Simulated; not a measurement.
**Simulated STM of Fe monolayer on Ru(0001), started ferromagnetic**

Wanted: filled- and empty-state images of Fe monolayer on Ru(0001), started ferromagnetic.

Calculated with an electronic-structure code; plane-wave DFT, PBE, built-in PAW, in the first sound run; inputs show where later runs differ.

This is a report of a sequence of runs, with most program output left out.

In doubt: warnings of the run leave room for a lower electronic state, so energies may not be the lowest and differences between runs may mislead.

### Step 1. Starting point

The cell holds 10 atoms: 8 Ru and 2 Fe. Cell: a = 5.400 Å, b = 2.700 Å, c = 25.431 Å, α = 90.0°, β = 90.0°, γ = 60.0°. Vacuum lies along c.

Structure file:

```cif
data_structure
_symmetry_space_group_name_H-M 'P 1'
_symmetry_Int_Tables_number 1
_cell_length_a 5.4000
_cell_length_b 2.7000
_cell_length_c 25.4306
_cell_angle_alpha 90.000
_cell_angle_beta 90.000
_cell_angle_gamma 60.000
_cell_volume 321.10
loop_
_atom_site_label
_atom_site_type_symbol
_atom_site_fract_x
_atom_site_fract_y
_atom_site_fract_z
_atom_site_occupancy
Ru1 Ru 0.00000 0.00000 0.33424 1
Ru2 Ru 0.50000 0.00000 0.33424 1
Ru3 Ru 0.33333 0.66667 0.41833 1
Ru4 Ru 0.83333 0.66667 0.41833 1
Ru5 Ru 0.00000 0.00000 0.50242 1
Ru6 Ru 0.50000 0.00000 0.50242 1
Ru7 Ru 0.33333 0.66667 0.58651 1
Ru8 Ru 0.83333 0.66667 0.58651 1
Fe9 Fe 0.00000 0.00000 0.66576 1
Fe10 Fe 0.50000 0.00000 0.66576 1
```

### Step 2. Relaxing the slab

The structure is relaxed first, because levels and dipoles at a surface follow the positions of the outer atoms.

File input.yaml:

```yaml
crystal:
  lattice:
    - [5.4, 0.0, 0.0]
    - [1.35, 2.3382685902, 0.0]
    - [0.0, 0.0, 25.4305687671]
  atoms:
    - { symbol: Ru, position: [0.0, 0.0, 0.3342434091] }
    - { symbol: Ru, position: [0.5, 0.0, 0.3342434091] }
    - { symbol: Ru, position: [0.33333333, 0.66666667, 0.4183311863] }
    - { symbol: Ru, position: [0.83333333, 0.66666667, 0.4183311863] }
    - { symbol: Ru, position: [0.0, 0.0, 0.5024189635] }
    - { symbol: Ru, position: [0.5, 0.0, 0.5024189635] }
    - { symbol: Ru, position: [0.33333333, 0.66666667, 0.5865067406] }
    - { symbol: Ru, position: [0.83333333, 0.66666667, 0.5865067406] }
    - { symbol: Fe, position: [0.0, 0.0, 0.6657565909], spin: 3.0 }
    - { symbol: Fe, position: [0.5, 0.0, 0.6657565909], spin: 3.0 }
magnetization:
  spin_polarized: true
kpoints:
  mp_grid: { grid: [6, 12, 1] }
hamiltonian:
  xc: pbe
scf:
  occupations: { method: fermi_dirac, width: 0.1 }
  convergence: { dr2_threshold: 1.0e-08 }
efield:
  axis: 3
  dipole_correction: true
  ramp_position: 0.97
  ramp_width: 0.06
relax:
  f_tol: 0.015
  max_steps: 90
  constraints: [{ sites: [0, 1, 2, 3] }]
output:
  write_potential: true
  write_density: true
  volumetric_format: npy
```

On the command line:

```sh
> dft run input.yaml --threads 4 --pin off --max-ram 6144MiB --backend cpu --events-out ev --progress --plain --runs-dir out
```

Wall time 4.3 min (4 threads of Arm Neoverse V1, shared host); peak memory 1.7 GiB.

Relaxation path:

| step | energy less that of the first step (eV) | largest force component (eV/Å) |
| --- | --- | --- |
| 1 | 0.0000 | 0.2768 |
| 2 | -0.0121 | 0.1962 |
| 3 | -0.0159 | 0.0724 |
| 4 | -0.0165 | 0.0013 |

Forces are held to the 4 operations that the run works with; a distortion that breaks them can't arise in this run.

The atoms that moved most (Å):

| atom | dx | dy | dz | length |
| --- | --- | --- | --- | --- |
| Fe10 | 0.000 | 0.000 | 0.069 | 0.069 |
| Fe9 | 0.000 | 0.000 | 0.069 | 0.069 |
| Ru7 | 0.000 | 0.000 | 0.019 | 0.019 |
| Ru8 | 0.000 | 0.000 | 0.019 | 0.019 |
| Ru5 | 0.000 | 0.000 | 0.007 | 0.007 |
| Ru6 | 0.000 | 0.000 | 0.007 | 0.007 |

This step gave:

```
energy at zero smearing        : -55985.9938 eV
total moment                   : 5.105 μB
work function, upper face      : 4.520 eV
work function, lower face      : 5.073 eV
dipole along the normal        : 0.03857 e·Å
step between the vacuum levels : -0.5527 eV
```

Site moment by atom:

| atom | site moment (μB) |
| --- | --- |
| Ru1 | 0.02 |
| Ru2 | 0.02 |
| Ru3 | 0.03 |
| Ru4 | 0.03 |
| Ru5 | -0.07 |
| Ru6 | -0.07 |
| Ru7 | -0.09 |
| Ru8 | -0.09 |
| Fe9 | 2.65 |
| Fe10 | 2.65 |

The relaxation took 4 steps and lowered the energy by 0.017 eV; the largest force on the free atoms ends at 0.0013 eV/Å.

The work function of the upper face is 4.52 eV.

### Step 3. Images and spectra

This step: plane-wave DFT, PBE, built-in PAW; Tersoff-Hamann images.

In the Tersoff-Hamann model the current follows the density of the states between the Fermi level and the bias, at the tip's place. That density is a faint tail, so the mesh is dense, empty bands are added and converged tightly, and narrow windows give the spectrum.

File input.yaml:

```yaml
crystal:
  lattice:
    - [5.4, 0.0, 0.0]
    - [1.35, 2.3382685902, 0.0]
    - [0.0, 0.0, 25.4305687671]
  atoms:
    - { symbol: Ru, position: [0.0, 0.0, 0.3342434091] }
    - { symbol: Ru, position: [0.5, 0.0, 0.3342434091] }
    - { symbol: Ru, position: [0.33333333, 0.66666667, 0.4183311863] }
    - { symbol: Ru, position: [0.83333333, 0.66666667, 0.4183311863] }
    - { symbol: Ru, position: [-1.5e-09, 1.5e-09, 0.5026799492] }
    - { symbol: Ru, position: [0.4999999985, 1.5e-09, 0.5026799492] }
    - { symbol: Ru, position: [0.3333333329, 0.6666666671, 0.5872619889] }
    - { symbol: Ru, position: [0.8333333329, 0.6666666671, 0.5872619889] }
    - { symbol: Fe, position: [-5.3e-09, 5.3e-09, 0.6684748031], spin: 3.0 }
    - { symbol: Fe, position: [0.4999999947, 5.3e-09, 0.6684748031], spin: 3.0 }
magnetization:
  spin_polarized: true
kpoints:
  mp_grid: { grid: [12, 24, 1] }
hamiltonian:
  xc: pbe
scf:
  occupations: { method: fermi_dirac, width: 0.05 }
  convergence: { dr2_threshold: 1.0e-09 }
  n_extra_bands: 22
efield:
  axis: 3
  dipole_correction: true
  ramp_position: 0.97
  ramp_width: 0.06
output:
  band_densities:
    - { e_range: [-0.05, 0] }
    - { e_range: [-0.4, 0] }
    - { e_range: [-1.2, 0] }
    - { e_range: [0, 0.05] }
    - { e_range: [0, 0.4] }
    - { e_range: [0, 1.2] }
    - { e_range: [-2.0, -1.8] }
    - { e_range: [-1.8, -1.6] }
    - { e_range: [-1.6, -1.4] }
    - { e_range: [-1.4, -1.2] }
    - { e_range: [-1.2, -1.0] }
    - { e_range: [-1.0, -0.8] }
    - { e_range: [-0.8, -0.6] }
    - { e_range: [-0.6, -0.4] }
    - { e_range: [-0.4, -0.2] }
    - { e_range: [-0.2, 0.0] }
    - { e_range: [0.0, 0.2] }
    - { e_range: [0.2, 0.4] }
    - { e_range: [0.4, 0.6] }
    - { e_range: [0.6, 0.8] }
    - { e_range: [0.8, 1.0] }
    - { e_range: [1.0, 1.2] }
    - { e_range: [1.2, 1.4] }
    - { e_range: [1.4, 1.6] }
    - { e_range: [1.6, 1.8] }
    - { e_range: [1.8, 2.0] }
  band_residual_tolerance: 0.0001
  dos: { projected: true, e_range: [-5, 4] }
  write_potential: true
  write_density: true
  volumetric_format: npy
```

Wall time 8.6 min (4 threads); peak memory 5.1 GiB.

Numbers from this step:

- energy at zero smearing: -55985.9779 eV
- total moment: 4.906 μB
- work function, upper face: 4.484 eV
- work function, lower face: 5.062 eV
- dipole along the normal: 0.04030 e·Å
- decay constant at -0.05 V: 1.048 Å⁻¹
- decay constant at -0.4 V: 1.110 Å⁻¹
- decay constant at -1.2 V: 1.181 Å⁻¹
- decay constant at +0.05 V: 1.148 Å⁻¹
- decay constant at +0.4 V: 1.054 Å⁻¹
- decay constant at +1.2 V: 1.042 Å⁻¹
- step between the vacuum levels: -0.5775 eV

Tip height over the top atom over a1 and a2. Constant current at the density 1.415e-06 e/Å^3, sample bias +0.05 V.

Ten even steps from '0' (3.993 Å) to '9' (4.011 Å):
```
00134654210013465421
00135675310013567531
10136787421013678742
11136888631113688863
21136899742113689974
31135899853113589985
32224799863222479986
42224689874222468987
42223689874222368987
43223478874322347887
43222357764322235776
43222345654322234565
32222234443222223444
32222223333222222333
22222222222222222222
11222221111122222111
11222221111122222111
01123321100112332110
00123332100012333210
00134443100013444310
```
Columns: a1 from 0 to 0.95; rows upwards: a2 from 0 to 0.95.

Tip height over the top atom over a1 and a2. Constant current at the density 3.113e-03 e/Å^3, sample bias +1.2 V.

Ten even steps from '_' (2.479 Å) to '@' (2.532 Å):
```
@@@@##++::....==**%%@@@@##++::....==**%%
@@@@%%++--....--++%%@@@@%%++--....--++%%
%%%%##++--..__::==**%%%%##++--..__::==**
##%%##++--..__..--++##%%##++--..__..--++
**##**++--..____::==**##**++--..____::==
==++++==--..____..--==++++==--..____..--
--======::..______::--======::..______::
::------::..______..::------::..______..
..::::::::..______....::::::::..______..
........................................
..............::::::..............::::::
::....__....::------::....__....::------
--::..____..--======--::..____..--======
==--..____..--==++++==--..____..--==++++
**==::..__..--++******==::..__..--++****
##++--......--++##%%##++--......--++##%%
%%##==::....--**##%%%%##==::....--**##%%
@@%%++--....--++%%@@@@%%++--....--++%%@@
@@%%**==::..--++##@@@@%%**==::..--++##@@
@@@@##==::..::==##@@@@@@##==::..::==##@@
```
Columns: a1 from 0 to 0.95; rows upwards: a2 from 0 to 0.95.

Tip height over the top atom over a1 and a2. Constant current at the density 2.763e-03 e/Å^3, sample bias +1.2 V, tip polarisation 0.4 along the up spin.

Values in Å, 12 rows by 16 columns, each cell a mean:
```
2.533 2.528 2.515 2.497 2.486 2.492 2.508 2.524 2.533 2.528 2.515 2.497 2.486 2.492 2.508 2.524
2.526 2.526 2.515 2.499 2.485 2.486 2.498 2.514 2.526 2.526 2.515 2.499 2.485 2.486 2.498 2.514
2.517 2.519 2.512 2.499 2.484 2.481 2.489 2.503 2.517 2.519 2.512 2.499 2.484 2.481 2.489 2.503
2.503 2.508 2.505 2.496 2.484 2.479 2.482 2.491 2.503 2.508 2.505 2.496 2.484 2.479 2.482 2.491
2.493 2.498 2.497 2.493 2.485 2.480 2.480 2.485 2.493 2.498 2.497 2.493 2.485 2.480 2.480 2.485
2.487 2.489 2.490 2.488 2.486 2.484 2.484 2.485 2.487 2.489 2.490 2.488 2.486 2.484 2.484 2.485
2.489 2.485 2.483 2.484 2.488 2.491 2.492 2.492 2.489 2.485 2.483 2.484 2.488 2.491 2.492 2.492
2.497 2.489 2.483 2.482 2.489 2.497 2.503 2.503 2.497 2.489 2.483 2.482 2.489 2.497 2.503 2.503
2.508 2.497 2.486 2.482 2.490 2.502 2.511 2.514 2.508 2.497 2.486 2.482 2.490 2.502 2.511 2.514
2.521 2.509 2.494 2.485 2.490 2.503 2.517 2.525 2.521 2.509 2.494 2.485 2.490 2.503 2.517 2.525
2.529 2.518 2.502 2.489 2.489 2.502 2.518 2.529 2.529 2.518 2.502 2.489 2.489 2.502 2.518 2.529
2.534 2.525 2.509 2.493 2.488 2.498 2.515 2.529 2.534 2.525 2.509 2.493 2.488 2.498 2.515 2.529
```
Columns: a1 from 0 to 0.95; rows upwards: a2 from 0 to 0.95.

Tip height over the top atom over a1 and a2. Constant current at the density 7.981e-04 e/Å^3, sample bias -0.4 V.

Ten even steps from '_' (2.44 Å) to '@' (2.54 Å):
```
____::++######**==..____::++######**==..
____::++##%%%%##++::____::++##%%%%##++::
....::++##%%%%%%**--....::++##%%%%%%**--
--::--++##%%@@%%##++--::--++##%%@@%%##++
==----++##%%@@@@%%**==----++##%%@@@@%%**
++====++##%%@@@@%%##++====++##%%@@@@%%##
**====++##%%@@@@@@##**====++##%%@@@@@@##
**++++++**%%@@@@@@%%**++++++**%%@@@@@@%%
##**++++**##%%@@@@%%##**++++**##%%@@@@%%
##**++++**##%%%%%%%%##**++++**##%%%%%%%%
##****++**####%%%%####****++**####%%%%##
**************######**************######
****************************************
++++++****++++++++++++++++****++++++++++
====++++**++++====--====++++**++++====--
--==++++**++++==--::--==++++**++++==--::
..--==++****++--::....--==++****++--::..
__::==++****++==::____::==++****++==::__
__..--++**##**==::____..--++**##**==::__
____--++**##**++--______--++**##**++--__
```
Columns: a1 from 0 to 0.95; rows upwards: a2 from 0 to 0.95.

Density over a1 and a2. Constant height 4 Å over the top atom, sample bias -0.4 V, tip polarisation 0.4 along the up spin.

Ten even steps from '_' (3.51 × 1e-5 e/Å³) to '@' (3.57 × 1e-5 e/Å³):
```
____..--++**++==::______..--++**++==::__
____..--++****++--..____..--++****++--..
..__..--++####**==::..__..--++####**==::
......--++##%%##++--......--++##%%##++--
::..::--++##@@%%**==::..::--++##@@%%**==
--::::--++##@@@@##++--::::--++##@@@@##++
==------++##@@@@%%**==------++##@@@@%%**
++------==**%%@@%%**++------==**%%@@%%**
++========**##%%%%##++========**##%%%%##
++========++**####**++========++**####**
++==========++******++==========++******
++============++++++++============++++++
========================================
----========------------========--------
::--========--::::::::--========--::::::
..::--======--::......::--======--::....
....--======--::..__....--======--::..__
__..::--====--::..____..::--====--::..__
____::--======::..______::--======::..__
____..--==++==--..______..--==++==--..__
```
Columns: a1 from 0 to 0.95; rows upwards: a2 from 0 to 0.95.

Local density of states 4 A over the top atom against energy, zero at the Fermi level; values in e/(Å³ eV):

| energy (eV) | mean over the cell | over the first top atom | over the second top atom | over Fe (atom 9) | over Ru (atom 7) |
| --- | --- | --- | --- | --- | --- |
| -1.90 | 7.1e-6 | 7.1e-6 | 7.1e-6 | 7.1e-6 | 7.2e-6 |
| -1.70 | 1.2e-5 | 1.2e-5 | 1.2e-5 | 1.2e-5 | 1.2e-5 |
| -1.50 | 1.7e-5 | 1.7e-5 | 1.7e-5 | 1.7e-5 | 1.7e-5 |
| -1.30 | 1.5e-5 | 1.5e-5 | 1.5e-5 | 1.5e-5 | 1.5e-5 |
| -1.10 | 1.9e-5 | 1.9e-5 | 1.9e-5 | 1.9e-5 | 1.9e-5 |
| -0.90 | 3.1e-5 | 3.1e-5 | 3.1e-5 | 3.1e-5 | 3.1e-5 |
| -0.70 | 3.7e-5 | 3.6e-5 | 3.6e-5 | 3.6e-5 | 3.7e-5 |
| -0.50 | 4.5e-5 | 4.4e-5 | 4.4e-5 | 4.4e-5 | 4.5e-5 |
| -0.30 | 1.6e-5 | 1.5e-5 | 1.5e-5 | 1.5e-5 | 1.7e-5 |
| -0.10 | 1.3e-4 | 1.3e-4 | 1.3e-4 | 1.3e-4 | 1.3e-4 |
| -0.03 | 2.0e-4 | 2.0e-4 | 2.0e-4 | 2.0e-4 | 2.0e-4 |
| 0.03 | 2.8e-5 | 2.8e-5 | 2.8e-5 | 2.8e-5 | 2.9e-5 |
| 0.10 | 2.5e-4 | 2.5e-4 | 2.5e-4 | 2.5e-4 | 2.5e-4 |
| 0.30 | 1.0e-4 | 1.0e-4 | 1.0e-4 | 1.0e-4 | 1.0e-4 |
| 0.50 | 1.2e-4 | 1.2e-4 | 1.2e-4 | 1.2e-4 | 1.2e-4 |
| 0.70 | 7.6e-5 | 7.7e-5 | 7.7e-5 | 7.7e-5 | 7.6e-5 |
| 0.90 | 1.2e-4 | 1.2e-4 | 1.2e-4 | 1.2e-4 | 1.2e-4 |
| 1.10 | 1.1e-4 | 1.1e-4 | 1.1e-4 | 1.1e-4 | 1.1e-4 |
| 1.30 | 8.0e-5 | 8.3e-5 | 8.3e-5 | 8.3e-5 | 7.8e-5 |
| 1.50 | 1.1e-4 | 1.1e-4 | 1.1e-4 | 1.1e-4 | 1.1e-4 |
| 1.70 | 1.3e-4 | 1.4e-4 | 1.4e-4 | 1.4e-4 | 1.3e-4 |
| 1.90 | 2.2e-4 | 2.2e-4 | 2.2e-4 | 2.2e-4 | 2.2e-4 |

Spin polarisation of the vacuum states at 4 A against energy, zero at the Fermi level:

| energy (eV) | mean over the cell | over the first top atom | over the second top atom | over Fe (atom 9) | over Ru (atom 7) |
| --- | --- | --- | --- | --- | --- |
| -1.90 | 0.202 | 0.227 | 0.227 | 0.227 | 0.207 |
| -1.70 | 0.592 | 0.600 | 0.600 | 0.600 | 0.593 |
| -1.50 | 0.533 | 0.542 | 0.542 | 0.542 | 0.527 |
| -1.30 | 0.559 | 0.568 | 0.568 | 0.568 | 0.552 |
| -1.10 | 0.0298 | 0.0573 | 0.0573 | 0.0573 | 0.0150 |
| -0.90 | -0.100 | -0.0448 | -0.0448 | -0.0448 | -0.122 |
| -0.70 | 0.278 | 0.332 | 0.332 | 0.332 | 0.262 |
| -0.50 | -0.0446 | 0.00466 | 0.00466 | 0.00466 | -0.0645 |
| -0.30 | -0.246 | -0.189 | -0.189 | -0.189 | -0.275 |
| -0.10 | 0.592 | 0.634 | 0.634 | 0.634 | 0.558 |
| -0.03 | 0.758 | 0.778 | 0.778 | 0.778 | 0.747 |
| 0.03 | -0.735 | -0.729 | -0.729 | -0.729 | -0.740 |
| 0.10 | -0.716 | -0.712 | -0.712 | -0.712 | -0.719 |
| 0.30 | -0.408 | -0.398 | -0.398 | -0.398 | -0.416 |
| 0.50 | -0.0579 | -0.0528 | -0.0528 | -0.0528 | -0.0617 |
| 0.70 | -0.0975 | -0.0985 | -0.0985 | -0.0985 | -0.0963 |
| 0.90 | 0.0820 | 0.0767 | 0.0767 | 0.0767 | 0.0884 |
| 1.10 | 0.205 | 0.192 | 0.192 | 0.192 | 0.216 |
| 1.30 | 0.145 | 0.121 | 0.121 | 0.121 | 0.167 |
| 1.50 | 0.203 | 0.169 | 0.169 | 0.169 | 0.217 |
| 1.70 | 0.257 | 0.233 | 0.233 | 0.233 | 0.265 |
| 1.90 | -0.0940 | -0.0964 | -0.0964 | -0.0964 | -0.0929 |

States from 0 to 0.4 eV. Table of planar mean of the window's density by height over the top atom:

| height over the top atom (Å) | planar mean of the window's density (e/Å³) |
| --- | --- |
| 1.50 | 0.00825 |
| 1.75 | 0.00556 |
| 2.00 | 0.00361 |
| 2.25 | 0.00229 |
| 2.50 | 0.00144 |
| 2.75 | 8.9e-4 |
| 3.00 | 5.4e-4 |
| 3.25 | 3.3e-4 |
| 3.50 | 2.0e-4 |
| 3.75 | 1.2e-4 |
| 4.00 | 7.0e-5 |
| 4.25 | 4.1e-5 |
| 4.50 | 2.4e-5 |
| 4.75 | 1.4e-5 |
| 5.00 | 8.1e-6 |
| 5.25 | 4.7e-6 |
| 5.50 | 2.7e-6 |
| 5.75 | 1.5e-6 |
| 6.00 | 8.9e-7 |
| 6.25 | 5.1e-7 |
| 6.50 | 3.0e-7 |
| 6.75 | 1.7e-7 |

Projected DOS per atom over height of the atomic layer and energy from the Fermi level. Layers: Ru2 Ru2 Ru2 Ru2 Fe2 from below.

Values in states/eV, 22 rows by 5 columns, each cell a mean:
```
0.22 0.22 0.22 0.21 0.14
0.22 0.21 0.22 0.25 0.21
0.26 0.24 0.25 0.28 0.26
0.27 0.23 0.25 0.31 0.32
0.37 0.27 0.31 0.41 0.57
0.87 1.06 1.29 1.49 1.97
1.42 1.95 1.93 1.44 1.81
1.51 1.32 1.22 1.20 1.20
1.51 1.23 1.01 0.82 1.12
1.35 0.94 0.78 0.99 1.51
1.54 0.84 0.88 1.30 2.34
1.39 0.72 0.86 1.29 1.94
1.51 1.00 1.10 1.06 1.32
1.80 1.18 1.32 1.32 1.64
2.58 1.68 1.66 1.45 2.66
1.68 1.44 1.68 1.50 2.70
1.49 1.53 1.59 1.55 1.53
0.72 0.83 0.95 1.04 0.93
1.52 1.36 1.48 1.31 1.20
1.04 1.14 1.02 1.22 0.36
1.06 1.46 1.10 1.69 0.50
1.36 1.49 1.10 1.76 0.58
```
Columns: height of the atomic layer (Å) from 8.5 to 17.0; rows upwards: energy from the Fermi level (eV) from -4.97 to 3.92.

Site moment by atom:

| atom | site moment (μB) |
| --- | --- |
| Ru1 | -0.01 |
| Ru2 | -0.01 |
| Ru3 | 0.03 |
| Ru4 | 0.03 |
| Ru5 | -0.08 |
| Ru6 | -0.08 |
| Ru7 | -0.12 |
| Ru8 | -0.12 |
| Fe9 | 2.62 |
| Fe10 | 2.62 |

[end of part 1 of 2]

[Logs are printed without paths, hosts, clocks, repeated set-up lines and the standing remarks that a program may print on its own settings, such as how far it seeks lower states.]

[Hosts, paths, dates, database ids (printed as entryN), source tags and the programs' standing remarks are cut or masked in the printed files.]
